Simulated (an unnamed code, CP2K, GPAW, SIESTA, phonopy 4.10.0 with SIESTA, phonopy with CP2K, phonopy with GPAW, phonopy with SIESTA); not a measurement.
## TiO2 (P-3m1): zone-centre modes from displaced atoms

Is this structure of TiO2 (P-3m1) stable at the zone centre, and do the programs agree?

Program: the unnamed code. Level of theory: DFT LDA, scalar-relativistic, plane waves, PAW (first level). Results are calculated unless marked as measured.

Report form: the programs' logs are mostly left out.

### 1. The starting structure

The cell holds 3 atoms: 1 Ti and 2 O. Its edges and angles: a = 3.020 Å, b = 3.020 Å, c = 20.000 Å, α = 90.0°, β = 90.0°, γ = 120.0°. Vacuum lies along c.

### 2. A probe with smearing

A cheap run with smearing and empty bands tells whether the crystal has a gap, which sets the smearing width and the k meshes later on.

The input, input.yaml:

```yaml
crystal:
  lattice:
    - [3.02, 0.0, 0.0]
    - [-1.51, 2.6154, 0.0]
    - [0.0, 0.0, 20.0]
  atoms:
    - { symbol: Ti, position: [0.0, 0.0, 0.5] }
    - { symbol: O, position: [0.333333, 0.666667, 0.55635] }
    - { symbol: O, position: [0.666667, 0.333333, 0.44365] }
  periodic: [true, true, false]
kpoints:
  mp_grid: { grid: [9, 9, 1] }
hamiltonian:
  xc: lda
scf:
  occupations: { method: gaussian, width: 0.1 }
output:
  forces: true
  stress: true
  eigenvalues: true
```

Command:

```console
$ dft run input.yaml --threads 2 --pin off --max-ram 5120MiB --backend cpu --events-out ev --progress --plain --runs-dir out
```

It took 1.6 s on 2 threads of Arm Neoverse V1, shared host; peak memory 0.45 GiB; 3.1 s of CPU time.

Numbers from this step:

- gap on the k-mesh: 2.215 eV
- area per atom: 2.633 Å²

A gap of 2.2 eV opens on this mesh, so the crystal is taken as an insulator.

### 3. Rough relaxation

The start is far from rest, so a first relaxation with loose thresholds takes it most of the way.

Changes to input.yaml since step 2:

```diff
@@ -20 +20,6 @@
   eigenvalues: true
+relax:
+  adjacent_minimum: "off"
+  f_tol: 0.05
+  max_steps: 80
+  cell: { stress_2d_tol: 0.02 }
```

The job ended after 16 s (2 threads; peak memory 0.47 GiB).

Step by step:

```
step  energy less that of the first step (eV)  largest force component (eV/Å)  volume (Å³)
   1                                   0.0000                          3.5582       223.59
   2                                  -0.7954                          0.3328       223.67
   3                                  -0.8884                          0.2873       211.55
   4                                  -0.8922                          0.0358       211.49
   5                                  -0.8923                          0.0008       211.51
  6*                                  -0.8841                          0.0011       211.51
   7                                  -0.8846                          0.0005       211.06
   8                                  -0.8846                          0.0000       211.10
  9*                                  -0.8841                          0.0000       211.10
```

Relaxation steps marked * repeat the geometry before them on a plane-wave basis chosen anew for their cell, so energy and pressure can jump there.

The run keeps the 12 symmetry operations that it works with, so distortions that break them were not tested.

```csv
cell as run,before,after,change
a (Å),3.020,2.934,-2.8 %
b (Å),3.020,2.934,-2.8 %
```

The atoms that moved most (Å, along periodic axes as changes of fractional coordinates times the final cell, across vacuum about the mean position):

```
atom     dx     dy      dz  length
  O3  0.000  0.000   0.176   0.176
  O2  0.000  0.000  -0.176   0.176
```

Final coordinates:

```cif
data_structure
_symmetry_space_group_name_H-M 'P 1'
_symmetry_Int_Tables_number 1
_cell_length_a 2.9345
_cell_length_b 2.9345
_cell_length_c 28.3080
_cell_angle_alpha 90.000
_cell_angle_beta 90.000
_cell_angle_gamma 120.000
_cell_volume 211.10
loop_
_atom_site_label
_atom_site_type_symbol
_atom_site_fract_x
_atom_site_fract_y
_atom_site_fract_z
_atom_site_occupancy
Ti1 Ti 0.00000 0.00000 0.35326 1
O2 O 0.33333 0.66667 0.38686 1
O3 O 0.66667 0.33333 0.31966 1
```

Numbers from this step:

```yaml
gap_on_the_k_mesh: 2.850 eV
area_per_atom: 2.486 Å²
```

### 4. Relaxation

Harmonic phonons need atoms free of forces, and the cell at zero pressure is wanted, so the reference level first brings cell and atoms to rest.

The input, input.yaml:

```yaml
crystal:
  lattice:
    - [2.9344507829, 0.0, 0.0]
    - [-1.4672253914, 2.5413089241, 0.0]
    - [0.0, 0.0, 28.308]
  atoms:
    - { symbol: Ti, position: [0.0, 0.0, 0.3532570298] }
    - { symbol: O, position: [0.3333333333, 0.6666666667, 0.3868568633] }
    - { symbol: O, position: [0.6666666667, 0.3333333333, 0.3196571963] }
  periodic: [true, true, false]
kpoints:
  mp_grid: { grid: [9, 9, 1] }
hamiltonian:
  xc: lda
scf:
  occupations: { method: gaussian, width: 0.02 }
output:
  forces: true
  stress: true
  eigenvalues: true
  write_density: true
  write_potential: true
  elf: true
  volumetric_format: npy
relax:
  adjacent_minimum: "off"
  f_tol: 0.005
  max_steps: 80
  cell: { stress_2d_tol: 0.02 }
```

Elapsed: 3.8 s, on 2 threads; peak memory 0.47 GiB; 7.4 s of CPU time.

Little changed from the start: no atom moved by 0.005 Å and no cell edge by 0.1 %.

### 5. Tight relaxation

Linear response wants forces and stress near zero, so the relaxation is tightened. Mesh or smearing change with it, which can move the cell a little.

input.yaml, the sections that differ from step 4:

```yaml
scf:
  occupations: { method: fixed }
output:
  forces: true
  stress: true
  eigenvalues: true
relax:
  adjacent_minimum: "off"
  f_tol: 0.001
  max_steps: 60
  cell: { stress_2d_tol: 0.002 }
# crystal, kpoints, hamiltonian: as in step 4
```

Elapsed: 5.1 s, on 2 threads; peak memory 0.46 GiB; 9.9 s of CPU time.

Little changed from the start: no atom moved by 0.005 Å and no cell edge by 0.1 %.

### 6. Reference phonons by linear response

Linear response needs no supercell and no finite shift, so it serves as the reference. The response to a field is asked too, for the Born charges and infrared strengths.

The input, input.yaml:

```yaml
crystal:
  lattice:
    - [2.9343845034, 0.0, 0.0]
    - [-1.4671922517, 2.5412515245, 0.0]
    - [0.0, 0.0, 28.308]
  atoms:
    - { symbol: Ti, position: [0.0, 0.0, 0.3532570298] }
    - { symbol: O, position: [0.3333333333, 0.6666666667, 0.386858328] }
    - { symbol: O, position: [0.6666666667, 0.3333333333, 0.3196557316] }
  periodic: [true, true, false]
kpoints:
  mp_grid: { grid: [9, 9, 1] }
hamiltonian:
  xc: lda
scf:
  occupations: { method: fixed }
output:
  eigenvalues: true
phonons:
  method: dfpt
  dielectric: true
```

Wall time 57 s (2 threads); peak memory 0.83 GiB.

Worked out from the results:

* sum-rule residual before enforcement: 5.23e-5 eV/Å²
* miss of the charge sum rule: 0.003068 e
* estimated error of the dielectric tensor: 0.004726
* estimated error of the Born charges: 0.02964 e
* highest optical zone-centre mode (no LO-TO term): 647.0 cm⁻¹
* lowest optical zone-centre mode: 200.1 cm⁻¹
* mean high-frequency dielectric constant: 1.694
* largest Born charge in size (third of the trace): 4.893 e

No LO-TO term; unit eigenvectors of the mass-weighted matrix. Modes at Γ, with each element's share of the kinetic energy:

```csv
mode,frequency (cm⁻¹),Ti %,O %
1,0.0,60,40
2,0.0,60,40
3,0.0,60,40
4,200.1,40,60
5,200.1,40,60
6,514.6,0,100
7,514.6,0,100
8,603.8,0,100
9,647.0,40,60
```

Displacements in mode 4 (200.1 cm⁻¹), the largest set to 1:
```
Ti1 -0.02  0.67  0.00
O2   0.03 -1.00  0.00
O3   0.03 -1.00  0.00
```

Displacements in mode 9 (647.0 cm⁻¹), the largest set to 1:
```
Ti1  0.00  0.00  0.67
O2   0.00  0.00 -1.00
O3   0.00  0.00 -1.00
```

Transverse modes. Lines of the infrared spectrum (strongest = 100):

```
position (cm⁻¹)  label  IR intensity ((D/Å)²/amu), degenerate modes summed, relative
            200     Eu                                                           100
            515     Eg                                                           0.0
            604    A1g                                                           0.0
            647    A2u                                                           0.5
```

The lowest optical mode at Γ lies at 200 cm⁻¹.

### 7. Atoms to rest in the given cell, SIESTA LDA DZP

The cell is kept, and the atoms are brought to rest at this level, so that the force constants belong to its own geometry. Strictly confined atomic orbitals (DZP) keep the basis small; forces then carry an error of the basis and a ripple from the real-space grid.

This step: DFT LDA, numerical atomic orbitals (DZP), PseudoDojo norm-conserving pseudopotentials converted to PSML (SIESTA 5.4.2).

The input, relax.py:

```python
import os
import numpy as np
from ase.io import read, write
from ase.units import Rydberg
from ase.calculators.siesta import Siesta
from ase.calculators.siesta.parameters import Species
from ase.constraints import FixSymmetry
from ase.optimize import BFGS

def calculator(label):
    return Siesta(label='siesta', directory=label, command='mpirun -n 2 siesta < PREFIX.fdf > PREFIX.out', xc='PW92', basis_set='DZP',
                  energy_shift=0.002 * Rydberg, mesh_cutoff=300 * Rydberg, spin='non-polarized', pseudo_path=os.path.abspath('pseudo'), symlink_pseudos=True,
                  species=[Species(symbol=e, basis_set='DZP', pseudopotential=e + '.psml') for e in ['Ti', 'O']],
                  fdf_arguments={'kgrid.MonkhorstPack': ['9 0 0 0.0', '0 9 0 0.0', '0 0 1 0.0'], 'SCF.DM.Tolerance': 1e-6, 'MaxSCFIterations': 200, 'SCF.MustConverge': True,
                                 'ElectronicTemperature': '0.01 eV', 'SCF.Mixer.Weight': 0.2, 'SCF.Mixer.History': 8, 'Diag.ParallelOverK': True})

atoms = read('POSCAR')
atoms.set_constraint(FixSymmetry(atoms, symprec=1e-3))
atoms.calc = calculator('relax')
opt = BFGS(atoms, trajectory='relax.traj')
if not opt.run(fmax=0.002, steps=80):
    raise RuntimeError('relaxation not converged')
print('cell', atoms.cell.cellpar().round(4), 'volume per atom', round(atoms.get_volume() / len(atoms), 4))
```

The input, POSCAR:

```
Ti O 
 1.0000000000000000
     2.9343845034417821   -0.0000000000288669   -0.0000000000000000
    -1.4671922516958920    2.5412515244664022    0.0000000000000000
    -0.0000000000000000    0.0000000000000000   28.3079999999999998
 Ti  O  
   1   2
Direct
 -0.0000000000000000  0.0000000000000000  0.3532570298000000
  0.3333333333333334  0.6666666666666667  0.3868583280483566
  0.6666666666666666  0.3333333333333334  0.3196557315516434
```

Command:

```console
$ python relax.py
```

The steps of the relaxation:

```
step  energy less that of the first step (eV)  largest force (eV/Å)
   1                                   0.0000                0.4424
   2                                  -0.0047                0.3017
   3                                  -0.0088                0.0003
```

The atoms that moved most (Å):

```csv
atom,dx,dy,dz,length
O3,0.000,0.000,-0.020,0.020
O2,0.000,0.000,0.020,0.020
```

The relaxed structure:

```
Ti O
1.0
     2.93438    0.00000    0.00000
    -1.46719    2.54125    0.00000
     0.00000    0.00000   28.30800
Ti O
1 2
Direct
  0.00000 0.00000 0.35326
  0.33333 0.66667 0.38756
  0.66667 0.33333 0.31895
```

The free energy falls by 2.9 meV an atom, and the optimiser's largest gradient ends at 3.2e-4 eV/Å.

### 8. Displaced cells, SIESTA LDA DZP

At the zone centre all cells move alike, so single atoms of the unit cell are moved, by 0.02 Å along the few directions that symmetry leaves unlike. In this tall cell the chosen directions point almost along c, so the in-plane shifts are only some thousandths of an Å and the in-plane and shear modes carry more noise.

The input, forces.py:

```python
import os
import numpy as np
from ase.io import read, write
from ase.units import Rydberg
from ase.calculators.siesta import Siesta
from ase.calculators.siesta.parameters import Species
from glob import glob

def calculator(label):
    return Siesta(label='siesta', directory=label, command='mpirun -n 2 siesta < PREFIX.fdf > PREFIX.out', xc='PW92', basis_set='DZP',
                  energy_shift=0.002 * Rydberg, mesh_cutoff=300 * Rydberg, spin='non-polarized', pseudo_path=os.path.abspath('pseudo'), symlink_pseudos=True,
                  species=[Species(symbol=e, basis_set='DZP', pseudopotential=e + '.psml') for e in ['Ti', 'O']],
                  fdf_arguments={'kgrid.MonkhorstPack': ['9 0 0 0.0', '0 9 0 0.0', '0 0 1 0.0'], 'SCF.DM.Tolerance': 1e-6, 'MaxSCFIterations': 200, 'SCF.MustConverge': True,
                                 'ElectronicTemperature': '0.01 eV', 'SCF.Mixer.Weight': 0.2, 'SCF.Mixer.History': 8, 'Diag.ParallelOverK': True})

forces = []
for name in sorted(glob('POSCAR-*')):
    atoms = read(name, format='vasp')
    atoms.calc = calculator(name.replace('POSCAR', 'disp'))
    forces.append(atoms.get_forces())
    print(name, 'energy', round(atoms.get_potential_energy(), 6), 'eV  largest force', round(float(abs(forces[-1]).max()), 5), 'eV/A', flush=True)
np.save('forces.npy', np.array(forces))
```

The input, POSCAR:

```
Ti O 
 1.0000000000000000
     2.9343844876035412    0.0000000000000000    0.0000000000000000
    -1.4671922688017704    2.5412514963018937    0.0000000000000000
     0.0000000000000000    0.0000000000000000   28.3079999999999998
 Ti  O  
   1   2
Direct
  0.0000000000000000  0.0000000000000000  0.3532570000000001
  0.3333333333333334  0.6666666666666666  0.3875605000000001
  0.6666666666666667  0.3333333333333333  0.3189535000000001
```

The input, displace.py:

```python
import phonopy
from phonopy.interface.calculator import read_crystal_structure, write_supercells_with_displacements

cell, info = read_crystal_structure('POSCAR', interface_mode='vasp')
ph = phonopy.Phonopy(cell, supercell_matrix=[1, 1, 1], primitive_matrix='P')
ph.generate_displacements(distance=0.02)
write_supercells_with_displacements('vasp', ph.supercell, ph.supercells_with_displacements)
ph.save('phonopy_disp.yaml')
print(len(ph.supercells_with_displacements), 'displaced supercells of', len(ph.supercell), 'atoms')
```

Command:

```console
$ python displace.py
$ python forces.py
```

The largest force components lie between 0.36 and 0.59 eV/Å.

### 9. Force constants by phonopy, SIESTA LDA DZP

Forces over shifts give the constants, symmetry fills in the rest, and the drift of the forces is removed so that the acoustic modes vanish at Γ.

The input, phonons.py:

```python
import numpy as np
import phonopy

ph = phonopy.load('phonopy_disp.yaml', produce_fc=False, is_nac=False)
f = np.load('forces.npy')
ph.forces = f - f.mean(axis=1, keepdims=True)
ph.produce_force_constants()
ph.symmetrize_force_constants()
ph.run_qpoints([[0, 0, 0]])
print('THz', np.round(ph.qpoints.frequencies[0], 3))
ph.set_irreps([0, 0, 0], degeneracy_tolerance=0.05)
ph.show_irreps()
```

Command:

```console
$ python phonons.py
```

Numbers from this step:

- highest optical zone-centre mode (no LO-TO term): 648.0 cm⁻¹
- lowest optical zone-centre mode: 160.6 cm⁻¹

No LO-TO term; unit eigenvectors of the mass-weighted matrix. Modes at Γ, with each element's share of the kinetic energy:

| mode | frequency (cm⁻¹) | Ti % | O % |
| --- | --- | --- | --- |
| 1 | 0.0 | 60 | 40 |
| 2 | 0.0 | 60 | 40 |
| 3 | 0.0 | 60 | 40 |
| 4 | 160.6 | 40 | 60 |
| 5 | 160.6 | 40 | 60 |
| 6 | 508.7 | 0 | 100 |
| 7 | 508.7 | 0 | 100 |
| 8 | 611.0 | 0 | 100 |
| 9 | 648.0 | 40 | 60 |

Displacements in mode 5 (160.6 cm⁻¹), the largest set to 1:
```
Ti1  0.02  0.67  0.00
O2  -0.02 -1.00  0.00
O3  -0.02 -1.00  0.00
```

Displacements in mode 6 (508.7 cm⁻¹), the largest set to 1:
```
Ti1  0.00  0.00  0.00
O2   1.00  0.91  0.00
O3  -1.00 -0.91  0.00
```

The highest optical mode goes from 647.0 cm⁻¹ in the first level to 648.0 cm⁻¹ in the same cell.

### 10. Side by side: unnamed-code LDA and SIESTA LDA DZP

Modes are matched by rank at each shared wavevector, so modes of unlike symmetry can be paired where their order differs.

The SIESTA run has an energy shift of 0.002 Ry.

Worked out from the results:

* root-mean-square difference: 23.22 cm⁻¹
* largest difference: 39.46 cm⁻¹

Mode numbers are those of the first run; the acoustic modes at Γ are left out. Frequencies side by side, by row:

| q (reciprocal lattice) | mode | unnamed-code LDA (cm⁻¹) | SIESTA LDA DZP (cm⁻¹) |
| --- | --- | --- | --- |
| 0 0 0 | 4 | 200.1 | 160.6 |
| 0 0 0 | 5 | 200.1 | 160.6 |
| 0 0 0 | 6 | 514.6 | 508.7 |
| 0 0 0 | 7 | 514.6 | 508.7 |
| 0 0 0 | 8 | 603.8 | 611 |
| 0 0 0 | 9 | 647 | 648 |

The largest difference on the solved modes is 39.5 cm⁻¹, 6.1 % of the first level's highest frequency, between 200 and 161 cm⁻¹ as paired by rank.

### 11. Relaxing the atoms, SIESTA LDA TZP

The cell is kept, and the atoms are brought to rest at this level, so that the force constants belong to its own geometry. Strictly confined atomic orbitals (TZP) keep the basis small; forces then carry an error of the basis and a ripple from the real-space grid.

This step: DFT LDA, numerical atomic orbitals (TZP), PseudoDojo norm-conserving pseudopotentials converted to PSML (SIESTA 5.4.2).

Changes to relax.py since step 7:

```diff
@@ -10,5 +10,5 @@
 def calculator(label):
-    return Siesta(label='siesta', directory=label, command='mpirun -n 2 siesta < PREFIX.fdf > PREFIX.out', xc='PW92', basis_set='DZP',
-                  energy_shift=0.002 * Rydberg, mesh_cutoff=300 * Rydberg, spin='non-polarized', pseudo_path=os.path.abspath('pseudo'), symlink_pseudos=True,
-                  species=[Species(symbol=e, basis_set='DZP', pseudopotential=e + '.psml') for e in ['Ti', 'O']],
+    return Siesta(label='siesta', directory=label, command='mpirun -n 2 siesta < PREFIX.fdf > PREFIX.out', xc='PW92', basis_set='TZP',
+                  energy_shift=0.02 * Rydberg, mesh_cutoff=300 * Rydberg, spin='non-polarized', pseudo_path=os.path.abspath('pseudo'), symlink_pseudos=True,
+                  species=[Species(symbol=e, basis_set='TZP', pseudopotential=e + '.psml') for e in ['Ti', 'O']],
                   fdf_arguments={'kgrid.MonkhorstPack': ['9 0 0 0.0', '0 9 0 0.0', '0 0 1 0.0'], 'SCF.DM.Tolerance': 1e-6, 'MaxSCFIterations': 200, 'SCF.MustConverge': True,
```

The input, POSCAR:

```
Ti O 
 1.0000000000000000
     2.9343845034417821   -0.0000000000288669   -0.0000000000000000
    -1.4671922516958920    2.5412515244664022    0.0000000000000000
    -0.0000000000000000    0.0000000000000000   28.3079999999999998
 Ti  O  
   1   2
Direct
 -0.0000000000000000  0.0000000000000000  0.3532570298000000
  0.3333333333333334  0.6666666666666667  0.3868583280483566
  0.6666666666666666  0.3333333333333334  0.3196557315516434
```

Command:

```console
$ python relax.py
```

Step by step:

```csv
step,energy less that of the first step (eV),largest force (eV/Å)
1,0.0000,0.2539
2,-0.0016,0.1752
3,-0.0030,0.0047
4,-0.0030,0.0001
```

The atoms that moved most (Å):

```
atom     dx     dy      dz  length
  O3  0.000  0.000   0.011   0.011
  O2  0.000  0.000  -0.011   0.011
```

Final coordinates:

```xyz
3
Lattice="2.9344 0.0000 0.0000 -1.4672 2.5413 0.0000 0.0000 0.0000 28.3080" Properties=species:S:1:pos:R:3
Ti    0.0000    0.0000   10.0000
O     0.0000    1.6942   10.9397
O     1.4672    0.8471    9.0603
```

The free energy falls by 1.0 meV an atom, and the optimiser's largest gradient ends at 1.3e-4 eV/Å.

### 12. Forces on displaced atoms, SIESTA LDA TZP

In this tall cell the chosen directions point almost along c, so the in-plane shifts are only some thousandths of an Å and the in-plane and shear modes carry more noise.

Changes to forces.py since step 8:

```diff
@@ -9,5 +9,5 @@
 def calculator(label):
-    return Siesta(label='siesta', directory=label, command='mpirun -n 2 siesta < PREFIX.fdf > PREFIX.out', xc='PW92', basis_set='DZP',
-                  energy_shift=0.002 * Rydberg, mesh_cutoff=300 * Rydberg, spin='non-polarized', pseudo_path=os.path.abspath('pseudo'), symlink_pseudos=True,
-                  species=[Species(symbol=e, basis_set='DZP', pseudopotential=e + '.psml') for e in ['Ti', 'O']],
+    return Siesta(label='siesta', directory=label, command='mpirun -n 2 siesta < PREFIX.fdf > PREFIX.out', xc='PW92', basis_set='TZP',
+                  energy_shift=0.02 * Rydberg, mesh_cutoff=300 * Rydberg, spin='non-polarized', pseudo_path=os.path.abspath('pseudo'), symlink_pseudos=True,
+                  species=[Species(symbol=e, basis_set='TZP', pseudopotential=e + '.psml') for e in ['Ti', 'O']],
                   fdf_arguments={'kgrid.MonkhorstPack': ['9 0 0 0.0', '0 9 0 0.0', '0 0 1 0.0'], 'SCF.DM.Tolerance': 1e-6, 'MaxSCFIterations': 200, 'SCF.MustConverge': True,
```

The input, POSCAR:

```
Ti O 
 1.0000000000000000
     2.9343844876035412    0.0000000000000000    0.0000000000000000
    -1.4671922688017704    2.5412514963018937    0.0000000000000000
     0.0000000000000000    0.0000000000000000   28.3079999999999998
 Ti  O  
   1   2
Direct
  0.0000000000000000  0.0000000000000000  0.3532570000000001
  0.3333333333333334  0.6666666666666666  0.3864523500000000
  0.6666666666666667  0.3333333333333333  0.3200616500000001
```

displace.py is that of step 8.

Command:

```console
$ python displace.py
$ python forces.py
```

The largest force components lie between 0.37 and 0.59 eV/Å.

(Part 1 of 2 ends here.)

[Host names and launcher messages were left out of these logs when they were recorded.]

[Logs are printed without paths, hosts, clocks, repeated set-up lines and the standing remarks that a program may print on its own settings, such as how far it seeks lower states.]

[Hosts, paths, dates, database ids (printed as entryN), source tags and the programs' standing remarks are cut or masked in the printed files.]
